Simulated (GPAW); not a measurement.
Records of electronic-structure calculations.

KCl (honeycomb monolayer): G0W0 with GPAW, start to end. The cell holds 2 atoms: 1 K and 1 Cl. Its edges and angles: a = 5.159 Å, b = 5.159 Å, c = 11.400 Å, α = 90.0°, β = 90.0°, γ = 120.0°. Vacuum lies along c. The calculation used DFT, PBE, plane waves, PAW (and 1 further level or step) in GPAW 26.7.0, with cutoff 550 eV, GPAW PAW setups 1.2.1 data release, 6×6×1 k-mesh in one of its runs. The PBE gap is 4.73 eV, indirect (only 16 meV under the direct gap) and the G0W0 gap on the mesh is 8.43 eV. The GW settings are 6×6×1 mesh, 198 bands, screening to 48 eV, full frequency, Hilbert transform and the known limits are not at the basis limit. It took 5 runs, 9.7 min in all on 4 MPI ranks of Arm Neoverse V1, shared host (the runs of this entry). G0W0 moves the gap on the mesh from 4.73 eV to 8.43 eV (+3.70 eV), with Z of 0.83 and 0.94 at the edges. Only 2 of the mesh's irreducible points were corrected, so a valley elsewhere could overtake. Values taken over the cell's volume include its vacuum. The start is a generated structure, not a measured one. Bands and cutoff are finite, so the gap is not at the basis limit. The miss can reach some tenths of an eV and take either sign; the mesh is an error of its own.

[Runs of the session that timed out or met a known fault of the program may be left out.]

[Hosts, paths, dates, database ids (printed as entryN), source tags and the programs' standing remarks are cut or masked in the printed files.]
